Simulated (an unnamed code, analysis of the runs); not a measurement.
# Scatterers in a linear Bi chain, part 5 of 6

Which defect blocks the current most, and in which spin?

unnamed code; DFT RPBE, plane waves, PAW; relaxation of a chain's period (the session's first sound run).

So far, transmission at the energy nearest the Fermi level, one spin: step 5 (transmission between the leads, 14 atoms, defect CC set into the chain) 2.05; step 8 (the open system, 12 atoms, defect one Bi replaced by Li) 0.154.

## 10. Relaxing the junction, 12 atoms, defect one Bi replaced by Au

This step: DFT RPBE, plane waves, PAW; relaxation of a junction in a chain, ends held (unnamed code).

System of this step: linear Bi chain, one Bi replaced by Au. The cell holds 12 atoms: 11 Bi and 1 Au. Cell: a = 7.500 Å, b = 7.500 Å, c = 34.330 Å, α = 90.0°, β = 90.0°, γ = 90.0°. Regions: held atoms, 7 atoms (7 Bi); free atoms, 5 atoms (4 Bi and 1 Au). Vacuum lies along a and b. The structure's axis is c.

5 atoms at the defect are free to relax, while 7 stay where the perfect chain has them, so that the ends still repeat as a lead.

The input, input.yaml:

```yaml
crystal:
  lattice:
    - [7.5, 0.0, 0.0]
    - [0.0, 7.5, 0.0]
    - [0.0, 0.0, 34.3296671532]
  atoms:
    - { symbol: Bi, position: [0.5, 0.5, 0.0] }
    - { symbol: Bi, position: [0.5, 0.5, 0.083857661] }
    - { symbol: Bi, position: [0.5, 0.5, 0.167715322] }
    - { symbol: Bi, position: [0.5, 0.5, 0.251572984] }
    - { symbol: Bi, position: [0.5, 0.5, 0.335430645] }
    - { symbol: Bi, position: [0.5, 0.5, 0.419288306] }
    - { symbol: Au, position: [0.5, 0.5, 0.5] }
    - { symbol: Bi, position: [0.5, 0.5, 0.580711694] }
    - { symbol: Bi, position: [0.5, 0.5, 0.664569355] }
    - { symbol: Bi, position: [0.5, 0.5, 0.748427016] }
    - { symbol: Bi, position: [0.5, 0.5, 0.832284678] }
    - { symbol: Bi, position: [0.5, 0.5, 0.916142339] }
kpoints:
  mp_grid: { grid: [1, 1, 2] }
scf:
  occupations: { method: fermi_dirac, width: 0.05 }
hamiltonian:
  xc: rpbe
relax:
  constraints: [{ sites: [0, 1, 2, 3, 9, 10, 11] }]
  f_tol: 0.03
  max_steps: 40
```

Started as:

```console
$ dft run input.yaml --threads 4 --pin off --max-ram 8192MiB --backend cpu --events-out ev --progress --plain --runs-dir out
```

Numbers of over 12 decimals in the logs are rounded to 6 here.

The program printed:

```text
[...]
Crystal: 12 atoms, lattice volume = 1931.044 Å³
Basis set: ecut = 420 eV, 37715 PW (Γ), exchange–correlation on 108×108×480 points (8 copies of the dense FFT grid, shifted against one another)
Bands: 111, of which v1, the nominal top of the filled ones, is band 92 counted from 1 (91 counted from 0)
Symmetry: 16 space group operations
[...]
k-points: 2
[...]
SCF iter   1: F=—  HF=-149685.058675 eV  |F-HF|=—  |Δ(HF+E_count)|=         —  Δρ=2.46e-3  dr2=8.40e-1  ethr=1.77e-3  ⟨swp⟩=6.5  Hψ=823  notcnv=0  defer=1
[...]
SCF iter   7: F=-149685.017180 eV  HF=-149685.017182 eV  |F-HF|=2.21e-6  |Δ(HF+E_count)|=   1.14e-6  Δρ=8.20e-6  dr2=3.37e-6  ethr=1.22e-8  ⟨swp⟩=5.0  Hψ=709  notcnv=0
SCF 1 converged in 7 iterations: F = -149685.017180 eV  dr2 = 3.37e-6
[...]
relax step   1: F+E_penalty+E_count = -149685.01717969 eV  Δ(F+E_penalty+E_count) = +0.000e0 eV  max|allowed force component| = 1.111e0 eV/Å  Δτ_max = 0.0000 Å  (7 SCF iters, dr2 threshold 2.25e-5 eV, accepted)
[...]
SCF iter   5: F=-149685.227126 eV  HF=-149685.227132 eV  |F-HF|=5.35e-6  |Δ(HF+E_count)|=   5.90e-5  Δρ=2.67e-5  dr2=2.18e-5  ethr=4.19e-8  ⟨swp⟩=4.0  Hψ=967  notcnv=0
SCF 2 converged in 5 iterations: F = -149685.227126 eV  dr2 = 2.18e-5
relax step   2: F+E_penalty+E_count = -149685.22712619 eV  Δ(F+E_penalty+E_count) = -2.099e-1 eV  max|allowed force component| = 1.038e-1 eV/Å  Δτ_max = 0.1780 Å  (5 SCF iters, dr2 threshold 7.71e-5 eV, accepted)
SCF iter   1: F=—  HF=-149685.233381 eV  |F-HF|=—  |Δ(HF+E_count)|=         —  Δρ=4.00e-4  dr2=1.58e-2  ethr=1.02e-4  ⟨swp⟩=4.5  Hψ=460  notcnv=0  defer=11
[...]
SCF iter   7: F=-149685.231159 eV  HF=-149685.231159 eV  |F-HF|=1.15e-8  |Δ(HF+E_count)|=   9.58e-8  Δρ=7.46e-7  dr2=2.67e-8  ethr=5.43e-11  ⟨swp⟩=5.0  Hψ=825  notcnv=0
SCF 3 converged in 7 iterations: F = -149685.231159 eV  dr2 = 2.67e-8
relax step   3: F+E_penalty+E_count = -149685.23115864 eV  Δ(F+E_penalty+E_count) = -4.032e-3 eV  max|allowed force component| = 7.367e-2 eV/Å  Δτ_max = 0.0314 Å  (7 SCF iters, accepted)
SCF iter   1: F=—  HF=-149685.232507 eV  |F-HF|=—  |Δ(HF+E_count)|=         —  Δρ=8.06e-5  dr2=1.96e-4  ethr=2.57e-6  ⟨swp⟩=3.0  Hψ=518  notcnv=0  defer=4
[...]
SCF iter   5: F=-149685.231558 eV  HF=-149685.231558 eV  |F-HF|=3.52e-9  |Δ(HF+E_count)|=   2.53e-8  Δρ=9.60e-7  dr2=3.27e-8  ethr=5.43e-11  ⟨swp⟩=5.0  Hψ=845  notcnv=0
SCF 4 converged in 5 iterations: F = -149685.231558 eV  dr2 = 3.27e-8
relax step   4: F+E_penalty+E_count = -149685.23155777 eV  Δ(F+E_penalty+E_count) = -3.991e-4 eV  max|allowed force component| = 9.749e-3 eV/Å  Δτ_max = 0.0068 Å  (5 SCF iters, accepted)
SCF converged after 5 iterations
Free energy (F): -149685.231558 eV
[...]
Internal energy: -149685.169738 eV  (E = F + TS)
E sigma→0 (E₀):  -149685.200648 eV
Entropy (-TS):   -0.061819 eV (-5.152 meV/atom)
Fermi energy:    -1.340341 eV
[...]
--- Forces (eV/Å), atoms counted from 1 ---
  atom   1  Bi     0.00000000    -0.00000000     0.00000000
  atom   2  Bi    -0.00000000     0.00000000    -0.53068570
  atom   3  Bi    -0.00000000    -0.00000000     1.10784397
  atom   4  Bi    -0.00000000     0.00000000    -0.70953210
  atom   5  Bi    -0.00000000     0.00000000    -0.00729682
  atom   6  Bi     0.00000000     0.00000000     0.00974869
  atom   7  Au    -0.00000000     0.00000000     0.00000000
  atom   8  Bi     0.00000000     0.00000000    -0.00974869
  atom   9  Bi    -0.00000000     0.00000000     0.00729682
  atom  10  Bi    -0.00000000     0.00000000     0.70953210
  atom  11  Bi     0.00000000    -0.00000000    -1.10784397
  atom  12  Bi    -0.00000000     0.00000000     0.53068570
  max |Σ_I F_I| component: 1.11e-16 eV/Å
--- Relaxed structure (4 steps of the walk, 4 accepted, 0 SCFs on fresh bases) ---
  F+E_penalty+E_count = -149685.23155777 eV   max|allowed force component| = 9.749e-3 eV/Å
  atoms:
    - { symbol: Bi, position: [0.5, 0.5, 0.0] }
    - { symbol: Bi, position: [0.5, 0.5, 0.083857661] }
    - { symbol: Bi, position: [0.5, 0.5, 0.167715322] }
    - { symbol: Bi, position: [0.5, 0.5, 0.251572984] }
    - { symbol: Bi, position: [0.5, 0.5, 0.341473] }
    - { symbol: Bi, position: [0.5, 0.5, 0.421318] }
    - { symbol: Au, position: [0.5, 0.5, 0.500000] }
    - { symbol: Bi, position: [0.5, 0.5, 0.578682] }
    - { symbol: Bi, position: [0.5, 0.5, 0.658527] }
    - { symbol: Bi, position: [0.5, 0.5, 0.748427016] }
    - { symbol: Bi, position: [0.5, 0.5, 0.832285] }
    - { symbol: Bi, position: [0.5, 0.5, 0.916142] }
```

It took 16 s on 4 threads of Intel Xeon Platinum 8375C at 2.90GHz (Ice Lake), shared host; peak memory 2.5 GiB.

Step by step:

```
step  energy less that of the first step (eV)  largest force component (eV/Å)
   1                                   0.0000                          1.1110
   2                                  -0.2099                          0.1038
   3                                  -0.2140                          0.0737
   4                                  -0.2144                          0.0097
```

The run keeps the 16 symmetry operations that it works with, so distortions that break them were not tested.

The atoms that moved most (Å):

```
atom     dx     dy      dz  length
 Bi5  0.000  0.000   0.207   0.207
 Bi9  0.000  0.000  -0.207   0.207
 Bi8  0.000  0.000  -0.070   0.070
 Bi6  0.000  0.000   0.070   0.070
```

Numbers from this step:

* energy at zero smearing: -149685.2006 eV

The largest force component on a free atom ends at 0.010 eV/Å, under the limit of 0.03. Au ends nearest to Bi at 2.70 Å and Bi at 2.70 Å.

## 11. Transmission between the leads, 12 atoms, defect one Bi replaced by Au

This step: DFT RPBE, plane waves, PAW; transmission of a junction in a chain (unnamed code).

The transmission is computed for this geometry in the same way.

The input, input.yaml:

```yaml
crystal:
  lattice:
    - [7.5, 0.0, 0.0]
    - [0.0, 7.5, 0.0]
    - [0.0, 0.0, 34.3296671532]
  atoms:
    - { symbol: Bi, position: [0.5, 0.5, 0.0] }
    - { symbol: Bi, position: [0.5, 0.5, 0.083857661] }
    - { symbol: Bi, position: [0.5, 0.5, 0.167715322] }
    - { symbol: Bi, position: [0.5, 0.5, 0.251572984] }
    - { symbol: Bi, position: [0.5, 0.5, 0.3414732291] }
    - { symbol: Bi, position: [0.5, 0.5, 0.4213177948] }
    - { symbol: Au, position: [0.5, 0.5, 0.5] }
    - { symbol: Bi, position: [0.5, 0.5, 0.5786822052] }
    - { symbol: Bi, position: [0.5, 0.5, 0.6585267709] }
    - { symbol: Bi, position: [0.5, 0.5, 0.748427016] }
    - { symbol: Bi, position: [0.5, 0.5, 0.832284678] }
    - { symbol: Bi, position: [0.5, 0.5, 0.916142339] }
kpoints:
  mp_grid: { grid: [1, 1, 4] }
scf:
  occupations: { method: fermi_dirac, width: 0.05 }
hamiltonian:
  xc: rpbe
output:
  transmission:
    e_range: [-2, 2]
    de: 0.035
    kmesh: [1, 1]
    reduced_basis: true
    leads: [[11, 0]]
  dos: { projected: true, e_range: [-4, 3] }
  write_potential: true
  write_density: true
  volumetric_format: npy
```

The program printed:

```text
[...]
Crystal: 12 atoms, lattice volume = 1931.044 Å³
Basis set: ecut = 420 eV, 37715 PW (Γ)
Bands: 111, of which v1, the nominal top of the filled ones, is band 92 counted from 1 (91 counted from 0)
Symmetry: 16 space group operations
[...]
k-points: 3 of 4
[...]
SCF iter   1: F=—  HF=-149685.381221 eV  |F-HF|=—  |Δ(HF+E_count)|=         —  Δρ=2.52e-3  dr2=1.21e0  ethr=1.77e-3  ⟨swp⟩=6.7  Hψ=1226  notcnv=0  defer=1
[...]
SCF iter   9: F=-149685.316192 eV  HF=-149685.316192 eV  |F-HF|=1.19e-8  |Δ(HF+E_count)|=   8.15e-8  Δρ=6.96e-7  dr2=1.05e-8  ethr=5.43e-11  ⟨swp⟩=14.0  Hψ=1030  notcnv=0
SCF 1 converged in 9 iterations: F = -149685.316192 eV  dr2 = 1.05e-8
[...]
transmission: 43 of 258 steps passed
transmission: 86 of 258 steps passed
[...]
transmission: 258 of 258 steps passed
[...]
SCF converged after 9 iterations
Free energy (F): -149685.316192 eV
[...]
Internal energy: -149685.271293 eV  (E = F + TS)
E sigma→0 (E₀):  -149685.293742 eV
Entropy (-TS):   -0.044899 eV (-3.742 meV/atom)
Fermi energy:    -1.340828 eV
[...]
--- Band table (eV) ---
  k-point 0: bands = [... 88 lower, -2.0533, -1.5197, -1.4935, -1.4935, -1.1919, -1.1918, -1.1918, -0.5794, ... 15 higher]
  k-point 1: bands = [... 88 lower, -2.0151, -1.9354, -1.5442, -1.5442, -1.1211, -1.1211, -0.7354, -0.7004, ... 15 higher]
  k-point 2: bands = [... 88 lower, -1.9788, -1.9788, -1.5891, -1.5891, -1.0394, -1.0394, -0.7995, -0.7995, ... 15 higher]
--- Transmission ---
  basis      : 497 plane waves across, 43 finite elements along
  points     : 1, standing for a mesh of 1 x 1
[...]
filled         : 23.0 meV over the level at which it is neutral
    channels       : 3.000000e0 a spin
[...]
junction   : crystal 0 to crystal 0, 1.44 to 32.89 Å
    transmission   : 1.197855e0 a spin
[...]
conductance    : 1.6595e14 S/m² at 300 K (1.6606e14 on every other energy)
[...]
resistance     : 3.6060e-3 Ω µm² beyond half of each lead's own
```

Run time: 40 s. Hardware: 4 threads; peak memory 3.4 GiB.

This step gave:

```
energy at zero smearing                                      : -149685.2937 eV
transmission at the energy nearest the Fermi level, one spin : 1.198
step of the lead's Hamiltonian                               : 99.7 meV
conductance of the junction                                  : 1.205 G₀
```

Table of transmission, one spin by energy, zero at the Fermi level:

```
energy (eV)  transmission, one spin
     -2.000                   0.662
     -1.790                   0.666
     -1.615                   0.658
     -1.405                   0.976
     -1.300                    2.37
     -1.195                    2.15
     -0.985                    1.28
     -0.810                   0.893
     -0.600                   0.819
     -0.390                   0.870
     -0.215                   0.978
     -0.005                    1.20
      0.205                    1.45
      0.415                    1.70
      0.590                    1.99
      0.800                    2.42
      0.940                    2.55
      1.010                    2.49
      1.185                    1.98
      1.395                    1.33
      1.605                    1.10
      1.815                   0.969
```

Table of open channels of the lead, one spin by energy, zero at the Fermi level:

```
energy (eV)  open channels of the lead, one spin
     -2.000                                    1
     -1.895                                    1
     -1.790                                    1
     -1.685                                    1
     -1.615                                    1
     -1.510                                    3
     -1.405                                    3
     -1.300                                    3
     -1.195                                    3
     -1.090                                    3
     -0.985                                    3
     -0.915                                    3
     -0.810                                    3
     -0.705                                    3
     -0.600                                    3
     -0.495                                    3
     -0.390                                    3
     -0.285                                    3
     -0.215                                    3
     -0.110                                    3
     -0.005                                    3
      0.100                                    3
      0.205                                    3
      0.310                                    3
      0.415                                    3
      0.485                                    3
      0.590                                    3
      0.695                                    3
      0.800                                    3
      0.905                                    3
      1.010                                    3
      1.115                                    3
      1.185                                    3
      1.290                                    3
      1.395                                    3
      1.500                                    3
      1.605                                    3
      1.710                                    3
      1.815                                    1
      1.885                                    1
```

Projected DOS an atom over height of the atomic layer and energy from the Fermi level. Layers: Bi Bi Bi Bi Bi Bi Au Bi Bi Bi Bi Bi (hydrogen named only where alone); broadened by a Gaussian of 0.15 eV, since few k-points sample the long cell.

Values in states/eV, 22 rows by 12 columns, each cell a mean:
```
 0.6  1.0  1.4  1.7  1.3  0.9  0.1  0.9  1.3  1.7  1.4  1.0
 1.0  0.9  0.8  1.2  1.7  1.3  0.3  1.3  1.7  1.2  0.8  0.9
 0.9  1.0  0.7  0.7  1.7  1.5  0.2  1.5  1.7  0.7  0.7  1.0
 0.5  1.1  1.1  0.5  1.4  1.5  0.3  1.5  1.4  0.5  1.1  1.1
 1.2  0.6  1.1  1.0  0.8  1.3  0.3  1.3  0.8  1.0  1.1  0.6
 1.2  0.6  0.9  1.3  0.5  1.1  0.2  1.1  0.5  1.3  0.9  0.6
 0.3  1.7  0.2  2.0  0.2  1.0  0.1  1.0  0.2  2.0  0.2  1.7
 0.7  1.2  0.5  1.6  0.2  0.8  0.2  0.8  0.2  1.6  0.5  1.2
 2.3  0.5  1.5  1.5  0.5  1.0  0.3  1.0  0.5  1.5  1.5  0.5
 1.5  1.1  1.9  1.0  1.4  1.3  0.3  1.3  1.4  1.0  1.9  1.1
 1.5  1.8  2.1  1.3  3.2  2.2  0.3  2.2  3.2  1.3  2.1  1.8
 2.3  2.3  2.4  1.9  3.1  2.0  0.2  2.0  3.1  1.9  2.4  2.3
 1.0  1.1  1.1  0.7  0.8  0.6  0.3  0.6  0.8  0.7  1.1  1.1
 0.2  0.2  0.3  0.2  0.1  0.2  0.5  0.2  0.1  0.2  0.3  0.2
 0.1  0.1  0.1  0.1  0.1  0.2  0.7  0.2  0.1  0.1  0.1  0.1
 0.3  0.2  0.1  0.1  0.3  0.5  2.1  0.5  0.3  0.1  0.1  0.2
 0.2  0.2  0.2  0.3  0.3  0.3  3.8  0.3  0.3  0.3  0.2  0.2
 0.1  0.2  0.3  0.4  0.3  0.3 10.0  0.3  0.3  0.4  0.3  0.2
 0.3  0.3  0.3  0.2  0.2  0.2  4.8  0.2  0.2  0.2  0.3  0.3
 0.7  0.6  0.5  0.4  0.2  0.2  3.3  0.2  0.2  0.4  0.5  0.6
 0.3  0.2  0.2  0.1  0.1  0.4  9.0  0.4  0.1  0.1  0.2  0.2
 0.0  0.0  0.0  0.0  0.0  0.1  3.4  0.1  0.0  0.0  0.0  0.0
```
Columns: height of the atomic layer (Å) from 0 to 31.5 (not evenly spaced); rows upwards: energy from the Fermi level (eV) from -3.98 to 1.47.

The conductance is 1.20 G₀, with 3 channels a spin open in the lead. The lead's Hamiltonian steps by 99.7 meV, which the program calls too much for a lead. The largest term of the program's error estimate is 20 %.

## 12. Landauer integrals, 12 atoms

This step: Landauer integrals over the computed T(E), interpolated linearly between its energies (analysis of the runs above).

This step gave:

```yaml
conductance_at_300_k_interpolated_from_t_e: 1.205 G₀
thermopower_at_300_k: -7.299 μV/K
lorenz_number_over_l0: 0.9993
```

T(E) held rigid; rough near sharp steps of T(E). Conductance at 300 K against shift of the leads' level:

shift of the leads' level (eV), conductance at 300 K (G₀) and a bar from the least value:
```
    -1.65       0.66 
    -1.55       0.66 
    -1.40       1.24 #########
    -1.30       2.20 #########################
    -1.20       2.15 ########################
    -1.10       1.78 ##################
    -0.95       1.18 ########
    -0.85       0.96 #####
    -0.75       0.86 ###
    -0.65       0.82 ###
    -0.50       0.84 ###
    -0.40       0.87 ###
    -0.30       0.92 ####
    -0.15       1.04 ######
    -0.05       1.15 ########
     0.05       1.27 ##########
     0.15       1.39 ############
     0.30       1.56 ###############
     0.40       1.68 ################
     0.50       1.83 ###################
     0.65       2.11 #######################
     0.75       2.32 ###########################
     0.85       2.48 #############################
     0.95       2.52 ##############################
     1.10       2.27 ##########################
     1.20       1.92 ####################
     1.30       1.58 ###############
     1.40       1.33 ###########
     1.55       1.15 ########
     1.65       1.08 #######
```

T(E) held rigid; rough near sharp steps of T(E). Table of thermopower at 300 K by shift of the leads' level:

```
shift of the leads' level (eV)  thermopower at 300 K (μV/K)
                         -1.65                        0.419
                         -1.55                        -4.00
                         -1.45                        -46.6
                         -1.40                        -60.0
                         -1.30                        -13.5
                         -1.20                         9.39
                         -1.10                         17.1
                         -1.05                         19.7
                         -0.95                         19.1
                         -0.85                         11.8
                         -0.75                         5.09
                         -0.65                         1.15
                         -0.60                       -0.134
                         -0.50                        -2.03
                         -0.40                        -3.54
                         -0.30                        -4.97
                         -0.20                        -6.28
                         -0.15                        -6.81
                         -0.05                        -7.34
                          0.05                        -7.07
                          0.15                        -6.28
                          0.20                        -5.89
                          0.30                        -5.48
                          0.40                        -5.76
                          0.50                        -6.54
                          0.60                        -7.21
                          0.65                        -7.21
                          0.75                        -6.04
                          0.85                        -3.21
                          0.95                         1.02
                          1.05                         6.56
                          1.10                         9.55
                          1.20                         14.0
                          1.30                         13.8
                          1.40                         10.3
                          1.45                         8.30
                          1.55                         5.28
                          1.65                         4.16
```

The two levels move by half the bias each and T(E) is held rigid. Table of current from the zero-bias T(E) by bias:

```
bias (V)  current from the zero-bias T(E) (μA)
   0.000                                     0
   0.100                                  9.34
   0.200                                  18.7
   0.300                                  28.1
   0.400                                  37.5
   0.500                                  47.0
   0.600                                  56.5
   0.700                                  66.2
   0.800                                  76.0
   0.900                                  86.0
   1.000                                  96.2
   1.100                                   107
   1.200                                   117
   1.300                                   129
   1.400                                   140
   1.500                                   152
   1.600                                   165
   1.700                                   178
   1.800                                   192
   1.900                                   206
   2.000                                   220
```

The thermopower is -7.30 μV/K. The Lorenz ratio is 1.00, where the Wiedemann-Franz law gives 1. Moving the level by up to 0.1 eV either way gives -7.3 to -6.7 μV/K.

[end of part 5 of 6]

[Logs are printed without paths, hosts, clocks, repeated set-up lines and the standing remarks that a program may print on its own settings, such as how far it seeks lower states.]

[Hosts, paths, dates, database ids (printed as entryN), source tags and the programs' standing remarks are cut or masked in the printed files.]
